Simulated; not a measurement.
# Thickness series of a TaC/SiC/TaN junction, part 7 of 7

Wanted: T(E), the conductance and its decay constant for TaC/SiC/TaN. The lower electrode is TaC rock salt(001), the upper one TaN rock salt(001); the barrier is SiC zinc blende(001) (Si and Si faces). In the first transport cell, after relaxation, the nearest pair of electrode and barrier is Ta–Si at 2.76 Å, at a slant, at the lower face and Ta–Si at 2.85 Å, at a slant, at the upper one. All share a net of side 3.097 Å, which strains the lower electrode by -2.2 %, the upper one by -0.9 % and the barrier by +0.0 %, against typed lattice constants near PBE's. The first steps treat the bulk electrodes alone.

PBE DFT, plane waves, PAW files (the session's first sound run).

So far. Step 7 (Conductance on a fine mesh, atomic planes in the …): G = 7.4e12 S/m² (1/G = 0.134 Ω µm²), 0.16 times the step before of this kind. The largest error estimate is 26 %, from the mesh across the current. In the worse lead the potential repeats within 6 meV, which the program lets pass, though it still puts 5.9 % of error on the junction's conductance through them.

### 12. Conductance, 67 atoms

Level of this step: PBE DFT, plane waves, PAW files; ballistic transmission by layer matching between semi-infinite leads.

System of this step: TaC/SiC/TaN. The cell holds 67 atoms: 21 C, 24 Ta, 10 Si and 12 N. Cell: a = 3.097 Å, b = 3.097 Å, c = 87.824 Å, α = 90.0°, β = 90.0°, γ = 90.0°. Regions: left electrode, 24 atoms (12 C and 12 Ta); barrier, 19 atoms (10 Si and 9 C); right electrode, 24 atoms (12 N and 12 Ta). Vacuum lies along c.

Barrier layers are added or taken out in the middle, and the relaxed faces stay.

Input file input.yaml:

```yaml
crystal:
  lattice:
    - [3.097, 0.0, 0.0]
    - [0.0, 3.097, 0.0]
    - [0.0, 0.0, 87.8242576101]
  atoms:
    - { symbol: C, position: [0.5, 0.5, 0.0797046305] }
    - { symbol: Ta, position: [0.0, 0.0, 0.0797046305] }
    - { symbol: C, position: [0.0, 0.0, 0.1053775222] }
    - { symbol: Ta, position: [0.5, 0.5, 0.1053775222] }
    - { symbol: C, position: [0.5, 0.5, 0.1310504139] }
    - { symbol: Ta, position: [0.0, 0.0, 0.1310504139] }
    - { symbol: C, position: [0.0, 0.0, 0.1567233055] }
    - { symbol: Ta, position: [0.5, 0.5, 0.1567233055] }
    - { symbol: C, position: [0.5, 0.5, 0.1823961972] }
    - { symbol: Ta, position: [0.0, 0.0, 0.1823961972] }
    - { symbol: C, position: [0.0, 0.0, 0.2080690889] }
    - { symbol: Ta, position: [0.5, 0.5, 0.2080690889] }
    - { symbol: C, position: [0.5, 0.5, 0.2337419806] }
    - { symbol: Ta, position: [0.0, 0.0, 0.2337419806] }
    - { symbol: C, position: [0.0, 0.0, 0.2594148723] }
    - { symbol: Ta, position: [0.5, 0.5, 0.2594148723] }
    - { symbol: C, position: [0.5, 0.5, 0.285087764] }
    - { symbol: Ta, position: [0.0, 0.0, 0.285087764] }
    - { symbol: C, position: [0.0, 0.0, 0.3107606556] }
    - { symbol: Ta, position: [0.5, 0.5, 0.3107606556] }
    - { symbol: C, position: [0.5, 0.5, 0.3364335473] }
    - { symbol: Ta, position: [0.0, 0.0, 0.3364335473] }
    - { symbol: C, position: [0.0, 0.0, 0.3619311338] }
    - { symbol: Ta, position: [0.5, 0.5, 0.3623268842] }
    - { symbol: Si, position: [0.5, 0.0, 0.3883698659] }
    - { symbol: C, position: [0.0, 0.0, 0.4007313544] }
    - { symbol: Si, position: [0.0, 0.5, 0.4131262745] }
    - { symbol: C, position: [0.5, 0.5, 0.4256165561] }
    - { symbol: Si, position: [0.5, 0.0, 0.4380706278] }
    - { symbol: C, position: [0.0, 0.0, 0.4505540562] }
    - { symbol: Si, position: [0.0, 0.5, 0.463008128] }
    - { symbol: C, position: [0.5, 0.5, 0.4754915563] }
    - { symbol: Si, position: [0.5, 0.0, 0.4879456281] }
    - { symbol: C, position: [0.0, 0.0, 0.5004290565] }
    - { symbol: Si, position: [0.0, 0.5, 0.5128831283] }
    - { symbol: C, position: [0.5, 0.5, 0.5253665566] }
    - { symbol: Si, position: [0.5, 0.0, 0.5378206284] }
    - { symbol: C, position: [0.0, 0.0, 0.5503040568] }
    - { symbol: Si, position: [0.0, 0.5, 0.5627581286] }
    - { symbol: C, position: [0.5, 0.5, 0.5752415569] }
    - { symbol: Si, position: [0.5, 0.0, 0.5876714289] }
    - { symbol: C, position: [0.0, 0.0, 0.6000739616] }
    - { symbol: Si, position: [0.0, 0.5, 0.6128811298] }
    - { symbol: "N", position: [0.5, 0.5, 0.6450951166] }
    - { symbol: Ta, position: [0.0, 0.0, 0.6401881138] }
    - { symbol: "N", position: [0.0, 0.0, 0.6679270358] }
    - { symbol: Ta, position: [0.5, 0.5, 0.6679270358] }
    - { symbol: "N", position: [0.5, 0.5, 0.6931638692] }
    - { symbol: Ta, position: [0.0, 0.0, 0.6931638692] }
    - { symbol: "N", position: [0.0, 0.0, 0.7184007025] }
    - { symbol: Ta, position: [0.5, 0.5, 0.7184007025] }
    - { symbol: "N", position: [0.5, 0.5, 0.7436375359] }
    - { symbol: Ta, position: [0.0, 0.0, 0.7436375359] }
    - { symbol: "N", position: [0.0, 0.0, 0.7688743693] }
    - { symbol: Ta, position: [0.5, 0.5, 0.7688743693] }
    - { symbol: "N", position: [0.5, 0.5, 0.7941112026] }
    - { symbol: Ta, position: [0.0, 0.0, 0.7941112026] }
    - { symbol: "N", position: [0.0, 0.0, 0.819348036] }
    - { symbol: Ta, position: [0.5, 0.5, 0.819348036] }
    - { symbol: "N", position: [0.5, 0.5, 0.8445848694] }
    - { symbol: Ta, position: [0.0, 0.0, 0.8445848694] }
    - { symbol: "N", position: [0.0, 0.0, 0.8698217028] }
    - { symbol: Ta, position: [0.5, 0.5, 0.8698217028] }
    - { symbol: "N", position: [0.5, 0.5, 0.8950585361] }
    - { symbol: Ta, position: [0.0, 0.0, 0.8950585361] }
    - { symbol: "N", position: [0.0, 0.0, 0.9202953695] }
    - { symbol: Ta, position: [0.5, 0.5, 0.9202953695] }
kpoints:
  mp_grid: { grid: [10, 10, 1] }
scf:
  occupations: { method: fermi_dirac, width: 0.1 }
  max_iter: 150
hamiltonian:
  xc: pbe
output:
  transmission:
    kmesh: [26, 26]
    e_range: [-0.26, 0.27]
    de: 0.0375
    leads: [[10, 12], [55, 57]]
```

On the command line:

```
dft run input.yaml --threads 4 --pin off --max-ram 12288MiB --backend cpu --events-out ev --progress --plain --runs-dir out
```

Numbers of over 12 decimals in the logs are rounded to 6 here.

Log:

```text
Engine: dft, aarch64-unknown-linux-gnu
Pseudopotentials: kind: paw
Pseudopotential: C, paw, valence charge 4, recommended cutoff 420 eV (normal), C.paw
Pseudopotential: Ta, paw, valence charge 13, recommended cutoff 420 eV (normal), Ta.paw
Pseudopotential: Si, paw, valence charge 4, recommended cutoff 420 eV (normal), Si.paw
Pseudopotential: N, paw, valence charge 5, recommended cutoff 420 eV (normal), N.paw
Functional definition: PBE
  parameter kappa = 0.804
  parameter beta = 0.066725
  exchange = pbe_x(kappa = kappa, mu = beta*pi^2/3)
  correlation = pbe_c(beta = beta)
Crystal: 67 atoms, lattice volume = 842.358 Å³
Basis set: ecut = 420 eV, 16589 PW (Γ)
Bands: 315, of which v1, the nominal top of the filled ones, is band 248 counted from 1 (247 counted from 0)
Symmetry: 4 space group operations
Space group: Pmm2 (ITA 25), of the structure as read, at distance tolerance 9.4e-5 Å
k-points: 36 of 100
Non-local potential: C, projectors of the file, l = 0: 2, l = 1: 2, l = 2: 1
Non-local potential: Ta, projectors of the file, l = 0: 3, l = 1: 2, l = 2: 2, l = 3: 1
Non-local potential: Si, projectors of the file, l = 0: 2, l = 1: 2, l = 2: 2
Non-local potential: N, projectors of the file, l = 0: 2, l = 1: 2, l = 2: 1
PAW form: soft (Blöchl's): semilocal exchange-correlation on the pseudo side does not see the compensation charge
PAW one-centre angular grid: C, 110 points (default); XC on 64 Gauss nodes
PAW one-centre angular grid: Ta, 590 points (default); XC on 64 Gauss nodes
PAW one-centre angular grid: Si, 110 points (default); XC on 64 Gauss nodes
PAW one-centre angular grid: N, 110 points (default); XC on 64 Gauss nodes
Initial density: superposition of atomic densities (neutral atoms: chi_scale 0, normalization atom), corrected by the library's trained network
Initial wavefunctions: pseudopotential atomic-orbital guess
Functional: x = pbe(κ = 0.804, μ = 0.219515), c = pbe(β = 0.066725)
SCF iter   1: F=—  HF=-254643.299394 eV  |F-HF|=—  |Δ(HF+E_count)|=         —  Δρ=7.41e-3  dr2=1.97e2  ethr=1.77e-3  ⟨swp⟩=8.3  Hψ=56436  notcnv=0  defer=176
preconditioner: auto → LDOS  [metal: Δε(μ)=0.015 eV  Ē_g=9.233 eV  σ=0.100 eV  W_gap=0.04  n_scr=232 (ndim 8)  ℏωp=22.3 eV  f_vac=0.121  D(μ)=19.70/eV (n_scr^D=92)  β→1.0]
SCF iter   2: F=—  HF=-254642.996698 eV  |F-HF|=—  |Δ(HF+E_count)|=   3.03e-1  Δρ=2.32e-3  dr2=6.21e-1  ethr=1.77e-3  ⟨swp⟩=2.5  Hψ=13686  notcnv=0  defer=164
SCF iter   3: F=—  HF=-254643.046942 eV  |F-HF|=—  |Δ(HF+E_count)|=   5.02e-2  Δρ=2.34e-3  dr2=4.17e-1  ethr=1.25e-4  ⟨swp⟩=3.4  Hψ=20987  notcnv=0  defer=296
```

It took 4.2 min on 4 threads of Arm Neoverse V1, shared host; peak memory 9 GiB.

The run was cut off at its time limit.

### 13. Conductance on a fine mesh, 69 atoms

System of this step: TaC/SiC/TaN. The cell holds 69 atoms: 22 C, 24 Ta, 11 Si and 12 N. Cell: a = 3.097 Å, b = 3.097 Å, c = 90.014 Å, α = 90.0°, β = 90.0°, γ = 90.0°. Regions: left electrode, 24 atoms (12 C and 12 Ta); barrier, 21 atoms (11 Si and 10 C); right electrode, 24 atoms (12 N and 12 Ta). Vacuum lies along c.

Barrier layers are added or taken out in the middle, and the relaxed faces stay.

Input file input.yaml:

```yaml
crystal:
  lattice:
    - [3.097, 0.0, 0.0]
    - [0.0, 3.097, 0.0]
    - [0.0, 0.0, 90.0143750468]
  atoms:
    - { symbol: C, position: [0.5, 0.5, 0.0777653569] }
    - { symbol: Ta, position: [0.0, 0.0, 0.0777653569] }
    - { symbol: C, position: [0.0, 0.0, 0.1028136078] }
    - { symbol: Ta, position: [0.5, 0.5, 0.1028136078] }
    - { symbol: C, position: [0.5, 0.5, 0.1278618587] }
    - { symbol: Ta, position: [0.0, 0.0, 0.1278618587] }
    - { symbol: C, position: [0.0, 0.0, 0.1529101097] }
    - { symbol: Ta, position: [0.5, 0.5, 0.1529101097] }
    - { symbol: C, position: [0.5, 0.5, 0.1779583606] }
    - { symbol: Ta, position: [0.0, 0.0, 0.1779583606] }
    - { symbol: C, position: [0.0, 0.0, 0.2030066115] }
    - { symbol: Ta, position: [0.5, 0.5, 0.2030066115] }
    - { symbol: C, position: [0.5, 0.5, 0.2280548624] }
    - { symbol: Ta, position: [0.0, 0.0, 0.2280548624] }
    - { symbol: C, position: [0.0, 0.0, 0.2531031134] }
    - { symbol: Ta, position: [0.5, 0.5, 0.2531031134] }
    - { symbol: C, position: [0.5, 0.5, 0.2781513643] }
    - { symbol: Ta, position: [0.0, 0.0, 0.2781513643] }
    - { symbol: C, position: [0.0, 0.0, 0.3031996152] }
    - { symbol: Ta, position: [0.5, 0.5, 0.3031996152] }
    - { symbol: C, position: [0.5, 0.5, 0.3282478661] }
    - { symbol: Ta, position: [0.0, 0.0, 0.3282478661] }
    - { symbol: C, position: [0.0, 0.0, 0.3531250771] }
    - { symbol: Ta, position: [0.5, 0.5, 0.3535111986] }
    - { symbol: Si, position: [0.5, 0.0, 0.378920535] }
    - { symbol: C, position: [0.0, 0.0, 0.3909812592] }
    - { symbol: Si, position: [0.0, 0.5, 0.4030746016] }
    - { symbol: C, position: [0.5, 0.5, 0.4152609852] }
    - { symbol: Si, position: [0.5, 0.0, 0.42741204] }
    - { symbol: C, position: [0.0, 0.0, 0.4395917372] }
    - { symbol: Si, position: [0.0, 0.5, 0.451742792] }
    - { symbol: C, position: [0.5, 0.5, 0.4639224892] }
    - { symbol: Si, position: [0.5, 0.0, 0.4760735441] }
    - { symbol: C, position: [0.0, 0.0, 0.4882532412] }
    - { symbol: Si, position: [0.0, 0.5, 0.5004042961] }
    - { symbol: C, position: [0.5, 0.5, 0.5125839932] }
    - { symbol: Si, position: [0.5, 0.0, 0.5247350481] }
    - { symbol: C, position: [0.0, 0.0, 0.5369147452] }
    - { symbol: Si, position: [0.0, 0.5, 0.5490658001] }
    - { symbol: C, position: [0.5, 0.5, 0.5612454972] }
    - { symbol: Si, position: [0.5, 0.0, 0.5733965521] }
    - { symbol: C, position: [0.0, 0.0, 0.5855762493] }
    - { symbol: Si, position: [0.0, 0.5, 0.5977036932] }
    - { symbol: C, position: [0.5, 0.5, 0.6098044629] }
    - { symbol: Si, position: [0.5, 0.0, 0.622300023] }
    - { symbol: "N", position: [0.0, 0.0, 0.6537302193] }
    - { symbol: Ta, position: [0.5, 0.5, 0.6489426075] }
    - { symbol: "N", position: [0.5, 0.5, 0.6760066207] }
    - { symbol: Ta, position: [0.0, 0.0, 0.6760066207] }
    - { symbol: "N", position: [0.0, 0.0, 0.700629423] }
    - { symbol: Ta, position: [0.5, 0.5, 0.700629423] }
    - { symbol: "N", position: [0.5, 0.5, 0.7252522252] }
    - { symbol: Ta, position: [0.0, 0.0, 0.7252522252] }
    - { symbol: "N", position: [0.0, 0.0, 0.7498750274] }
    - { symbol: Ta, position: [0.5, 0.5, 0.7498750274] }
    - { symbol: "N", position: [0.5, 0.5, 0.7744978297] }
    - { symbol: Ta, position: [0.0, 0.0, 0.7744978297] }
    - { symbol: "N", position: [0.0, 0.0, 0.7991206319] }
    - { symbol: Ta, position: [0.5, 0.5, 0.7991206319] }
    - { symbol: "N", position: [0.5, 0.5, 0.8237434342] }
    - { symbol: Ta, position: [0.0, 0.0, 0.8237434342] }
    - { symbol: "N", position: [0.0, 0.0, 0.8483662364] }
    - { symbol: Ta, position: [0.5, 0.5, 0.8483662364] }
    - { symbol: "N", position: [0.5, 0.5, 0.8729890386] }
    - { symbol: Ta, position: [0.0, 0.0, 0.8729890386] }
    - { symbol: "N", position: [0.0, 0.0, 0.8976118409] }
    - { symbol: Ta, position: [0.5, 0.5, 0.8976118409] }
    - { symbol: "N", position: [0.5, 0.5, 0.9222346431] }
    - { symbol: Ta, position: [0.0, 0.0, 0.9222346431] }
kpoints:
  mp_grid: { grid: [10, 10, 1] }
scf:
  occupations: { method: fermi_dirac, width: 0.1 }
  max_iter: 150
hamiltonian:
  xc: pbe
output:
  transmission:
    kmesh: [26, 26]
    e_range: [-0.26, 0.27]
    de: 0.0375
    leads: [[10, 12], [57, 59]]
```

Log:

```text
Engine: dft, aarch64-unknown-linux-gnu
Pseudopotentials: kind: paw
Pseudopotential: C, paw, valence charge 4, recommended cutoff 420 eV (normal), C.paw
Pseudopotential: Ta, paw, valence charge 13, recommended cutoff 420 eV (normal), Ta.paw
Pseudopotential: Si, paw, valence charge 4, recommended cutoff 420 eV (normal), Si.paw
Pseudopotential: N, paw, valence charge 5, recommended cutoff 420 eV (normal), N.paw
Functional definition: PBE
  parameter kappa = 0.804
  parameter beta = 0.066725
  exchange = pbe_x(kappa = kappa, mu = beta*pi^2/3)
  correlation = pbe_c(beta = beta)
Crystal: 69 atoms, lattice volume = 863.365 Å³
Basis set: ecut = 420 eV, 16973 PW (Γ)
Bands: 321, of which v1, the nominal top of the filled ones, is band 252 counted from 1 (251 counted from 0)
Symmetry: 4 space group operations
Space group: Pmm2 (ITA 25), of the structure as read, at distance tolerance 9.5e-5 Å
k-points: 36 of 100
Non-local potential: C, projectors of the file, l = 0: 2, l = 1: 2, l = 2: 1
Non-local potential: Ta, projectors of the file, l = 0: 3, l = 1: 2, l = 2: 2, l = 3: 1
Non-local potential: Si, projectors of the file, l = 0: 2, l = 1: 2, l = 2: 2
Non-local potential: N, projectors of the file, l = 0: 2, l = 1: 2, l = 2: 1
PAW form: soft (Blöchl's): semilocal exchange-correlation on the pseudo side does not see the compensation charge
PAW one-centre angular grid: C, 110 points (default); XC on 64 Gauss nodes
PAW one-centre angular grid: Ta, 590 points (default); XC on 64 Gauss nodes
PAW one-centre angular grid: Si, 110 points (default); XC on 64 Gauss nodes
PAW one-centre angular grid: N, 110 points (default); XC on 64 Gauss nodes
Initial density: superposition of atomic densities (neutral atoms: chi_scale 0, normalization atom), corrected by the library's trained network
Initial wavefunctions: pseudopotential atomic-orbital guess
Functional: x = pbe(κ = 0.804, μ = 0.219515), c = pbe(β = 0.066725)
```

Wall time 1.9 min (4 threads); peak memory 9.1 GiB.

The run was cut off at its time limit.

### 14. Fit against thickness

This step: Fit of the logarithm of the conductance against the barrier's thickness, from PBE DFT, plane waves, PAW files.

No new run: the transmissions are set side by side. Too few thicknesses, or no steady fall, allow no fit.

### 15. Results

```json
{"1/G at 9.3 Å gap": "0.0218 Ω um²", "1/G at 11.5 Å gap": "0.134 Ω um²"}
```

In words: Two thicknesses are at hand, so there is no fit; between them it falls as exp(−βd) with β = 0.83 Å⁻¹. At the Fermi level the layers of the barrier in the wide-window run (9 planes) hold from 0.0086 to 0.24 states an eV and atom. The program's largest error estimate on these conductances is 26 %, from the mesh across the current, in the run that gave 7.4e12 S/m². No spin-orbit coupling, phonons, disorder or image charges enter; the interfaces are ordered, one cell wide and lattice-matched by strain. Semilocal gaps are too small, which can bring a band edge of the barrier nearer to the Fermi level than it is.

[Logs are printed without paths, hosts, clocks, repeated set-up lines and the standing remarks that a program may print on its own settings, such as how far it seeks lower states.]

[Hosts, paths, dates, database ids (printed as entryN), source tags and the programs' standing remarks are cut or masked in the printed files.]
